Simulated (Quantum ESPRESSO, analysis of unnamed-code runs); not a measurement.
Computed results, one entry a study. Some values are withheld and marked by numbers in brackets.

### BN (P6_3mc):H_i (+1), modes by finite differences (Quantum ESPRESSO)

The cell holds 129 atoms: 64 B, 64 N and 1 H. Cell: a = 12.177 Å, b = 12.177 Å, c = 9.828 Å, α = 126.2°, β = 126.2°, γ = 92.6°. It derives from BN. Nearest the centre at fractional (0.047, 0.047, 0.000): H129 at 1.03 Å, N58 at 1.67 Å, B67 at 1.68 Å, N11 at 1.68 Å, B116 at 1.69 Å, N9 at 1.69 Å, B1 at 1.74 Å, N13 at 1.95 Å. The cell carries charge +1.

| Item | Value |
| --- | --- |
| method | Quantum ESPRESSO plane-wave DFT, PBEsol, GBRV 1.5 PBEsol potentials; relaxation of all atoms of a defect supercell at fixed charge in a uniform background (and 2 further levels or steps) |
| program | Quantum ESPRESSO 7.5 and analysis of the unnamed code runs 0.2.0 |
| settings of one run | cutoff 612.256 eV, 264 bands, valence H: 1.0, N: 5.0, B: 3.0 e, potential kinds H: us, N: us, B: us |
| cost | 25 runs, 44 min in all on 4 MPI ranks of Arm Neoverse V1, shared host (the runs of this entry) |
| notes | The cell carries charge +1 in a uniform background. Limits: harmonic modes at zero temperature, one cell at the zone centre, and PBEsol’s own bond lengths, which move frequencies by a few per cent; hydrogen in a bridge or a short hydrogen bond is strongly anharmonic, and modes on the outer displaced atoms depend on the cut. |
| atoms displaced | 4 |
| highest modes | [1] |
| highest mode lies on | H129, share 0.94 |

**Question.** What are the withheld values?

[1] highest modes (H_i (6-fold void)): 3245, 1561, 1089, 1058 cm⁻¹. The highest mode lies at 3245 cm⁻¹, with a share of 0.94 on H129.

[Hosts, paths, dates, database ids (printed as entryN), source tags and the programs' standing remarks are cut or masked in the printed files.]
